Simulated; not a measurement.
# SiPb (model cell, started as rocksalt type): phonon inputs changed

Aim: a phonon run on SiPb (model cell, started as rocksalt type) at the usual settings, then tests of other inputs against it.

Method: DFT LDA, scalar-relativistic, plane waves, PAW.

This is a report of a sequence of runs, with most program output left out.

The structure was built from a prototype and need not be the compound's stable phase.

## 1. Set-up

Symmetry: Fm-3m, No. 225, cubic system. Conventional cell: a = 5.718 Å, b = 5.718 Å, c = 5.718 Å, α = 90.00°, β = 90.00°, γ = 90.00°. Nearest to Pb lie 6 Si at 2.86 Å. Nearest to Si lie 6 Pb at 2.86 Å. Farther neighbours are not listed.

## 2. Modes at Γ

The cell comes from relaxations at this level that are not shown. The zone centre comes first: it holds the modes that light can see, as far as symmetry allows. No field response is asked, since the mesh shows no gap.

File input.yaml:

```yaml
crystal:
  lattice:
    - [0.0, 2.8590582707, 2.8590582707]
    - [2.8590582707, 0.0, 2.8590582707]
    - [2.8590582707, 2.8590582707, 0.0]
  atoms:
    - { symbol: Pb, position: [0.0, 0.0, 0.0] }
    - { symbol: Si, position: [0.5, 0.5, 0.5] }
kpoints:
  mp_grid: { grid: [12, 12, 12] }
hamiltonian:
  xc: lda
scf:
  occupations: { method: methfessel_paxton, width: 0.15 }
output:
  eigenvalues: true
phonons:
  method: dfpt
```

The run is started by

```bash
dft run input.yaml --threads 4 --pin off --max-ram 7168MiB --backend cpu --events-out ev --progress --plain --runs-dir out
```

It took 16 s on 4 threads of Arm Neoverse N1, shared host; peak memory 0.59 GiB; 52 s of CPU time.

This step gave:

```yaml
volume_per_atom: 23.37 Å³
gap_on_the_k_mesh: 0 eV
sum_rule_residual_before_enforcement: 6.57e-6 eV/Å²
point_group: m-3m
highest_optical_mode_at_the_zone_centre_no_lo_to_term: 194.8 cm⁻¹
lowest_optical_zone_centre_mode: 194.8 cm⁻¹
```

Patterns of degenerate modes are one choice out of their space. The modes at Γ (shares of kinetic energy by element, %):

| mode | frequency (cm⁻¹) | symmetry | Pb % | Si % |
| --- | --- | --- | --- | --- |
| 1 | 0.0 | acoustic | 88 | 12 |
| 2 | 0.0 | acoustic | 88 | 12 |
| 3 | 0.0 | acoustic | 88 | 12 |
| 4 | 194.8 | T1u | 12 | 88 |
| 5 | 194.8 | T1u | 12 | 88 |
| 6 | 194.8 | T1u | 12 | 88 |

Displacements in mode 5 (194.8 cm⁻¹), the largest set to 1:
```
Pb1  0.00 -0.14  0.04
Si2  0.00  1.00 -0.33
```

Before it was imposed, the acoustic sum rule was missed by 6.6e-6 eV/Å². Small misses are needed for a sound result but don't prove that mesh and cutoff are converged. The lowest optical mode is real, 195 cm⁻¹.

## 3. Phonons on a q mesh

Stability and thermal properties need the whole zone. Linear response on a 4×4×4 q mesh gives force constants as far as a supercell of that size would.

input.yaml, as its differences from that of step 2:

```diff
@@ -18 +18,8 @@
   method: dfpt
+  qmesh: [4, 4, 4]
+  temperatures: { t_max: 1000, t_step: 50 }
+  qpath:
+    path:
+      - [[0.0, 0.0, 0.0], [0.5, 0.0, 0.5], [0.625, 0.25, 0.625]]
+      - [[0.375, 0.375, 0.75], [0.0, 0.0, 0.0], [0.5, 0.5, 0.5], [0.5, 0.25, 0.75], [0.5, 0.0, 0.5]]
+    npoints: 10
```

It took 8.6 min on 4 threads; peak memory 2.4 GiB.

Numbers from this step:

```
sum-rule residual before enforcement                    : 5.17e-6 eV/Å²
lowest frequency on the path                            : -2.737 cm⁻¹
highest frequency on the path or at a solved wavevector : 218.8 cm⁻¹
lowest mode on the q mesh (acoustic modes at Γ apart)   : 10.2 cm⁻¹
```

Frequencies (cm⁻¹) solved at each irreducible wavevector; negative means imaginary. Frequencies by wavevector, by row:

| q in reciprocal lattice units | star | mode 1 | mode 2 | mode 3 | mode 4 | mode 5 | mode 6 |
| --- | --- | --- | --- | --- | --- | --- | --- |
| 0 0 0 | 1 | 0 | 0 | 0 | 194.8 | 194.8 | 194.8 |
| 0 0 0.25 | 8 | 49.6 | 49.6 | 64.2 | 153.2 | 154.1 | 154.1 |
| 0 0 -0.5 | 4 | 72 | 72 | 89.5 | 163.2 | 163.2 | 212.2 |
| 0 0.25 0.25 | 6 | 17.3 | 17.3 | 76.7 | 181.9 | 196.1 | 196.1 |
| 0 0.25 -0.5 | 24 | 51.5 | 61.3 | 65.5 | 177.1 | 193.2 | 208.4 |
| 0 0.25 -0.25 | 12 | 33.8 | 67.3 | 81.5 | 153.5 | 192.4 | 197.2 |
| 0 -0.5 -0.5 | 3 | 10.2 | 10.2 | 41.4 | 205.2 | 205.2 | 216.9 |
| 0.25 -0.5 -0.25 | 6 | 36.8 | 36.8 | 77.2 | 185.7 | 207.3 | 207.3 |

Symmetry leaves 8 wavevectors to solve. The lowest mode among them, the acoustic zeros apart, lies at q = (0, -0.5, -0.5) and is real, 10.2 cm⁻¹.

## 4. Test: a path without a q mesh

The change under test: a path without a q mesh. Against the base run the input also has a cap on SCF iterations.

input.yaml, the sections that differ from step 3:

```yaml
scf:
  occupations: { method: methfessel_paxton, width: 0.15 }
  max_iter: 70
phonons:
  method: dfpt
  qpath: { path: [[0, 0, 0], [0.5, 0, 0]], npoints: 10 }
# crystal, kpoints, hamiltonian, output: as in step 3
```

The job ended after 0.02 s (4 threads; peak memory 0.15 GiB).

The input was rejected at the start.

The program's message: “Error: invalid value for `phonons.qpath`: set with method: dfpt but no qmesh — the dispersion is interpolated from the force constants that qmesh's solves give; without qmesh the run has at most the z …”

The fault put into the input: a path without a q mesh.

## 5. Test: SCF threshold 1e-07 eV

The change under test: SCF threshold 1e-07 eV. Left out, the threshold of a response run is 1e-10 eV or tighter, since second derivatives need a tighter ground state than energies do; the typed value is looser. Against the base run the input also has a 2×2×2 q mesh.

input.yaml, the sections that differ from step 4:

```yaml
scf:
  occupations: { method: methfessel_paxton, width: 0.15 }
  convergence: { dr2_threshold: 1.0e-07 }
phonons:
  method: dfpt
  qmesh: [2, 2, 2]
  temperatures: { t_max: 1000, t_step: 50 }
  qpath:
    path:
      - [[0.0, 0.0, 0.0], [0.5, 0.0, 0.5], [0.625, 0.25, 0.625]]
      - [[0.375, 0.375, 0.75], [0.0, 0.0, 0.0], [0.5, 0.5, 0.5], [0.5, 0.25, 0.75], [0.5, 0.0, 0.5]]
    npoints: 10
# crystal, kpoints, hamiltonian, output: as in step 4
```

It took 78 s on 4 threads; peak memory 0.96 GiB.

The run was cut off at the time limit after its SCF cycle had converged; no result of it is taken.

The program's message: “Warning: RAYON”

## 6. Outcome

```
highest optical mode at the zone centre (no LO-TO term), base : 195 cm⁻¹
lowest optical zone-centre mode, base                         : 195 cm⁻¹
```

**Reading.** With a path without a q mesh the run was refused at the start: a path without a q mesh. With SCF threshold 1e-07 eV the run was stopped at its time limit after 78 s, which says nothing on the setting. With no gap, or one that is small against the smearing, the frequencies hang on the k mesh and the smearing, most of all near Kohn anomalies. Spin-orbit coupling is left out, which can matter for the heavy elements here. The starting cell was built on a prototype and not taken from a measurement, so the phase need not exist. These are harmonic frequencies at zero temperature: anharmonic shifts, linewidths and thermal expansion are left out.

[Logs are printed without paths, hosts, clocks, repeated set-up lines and the standing remarks that a program may print on its own settings, such as how far it seeks lower states.]

[Hosts, paths, dates, database ids (printed as entryN), source tags and the programs' standing remarks are cut or masked in the printed files.]
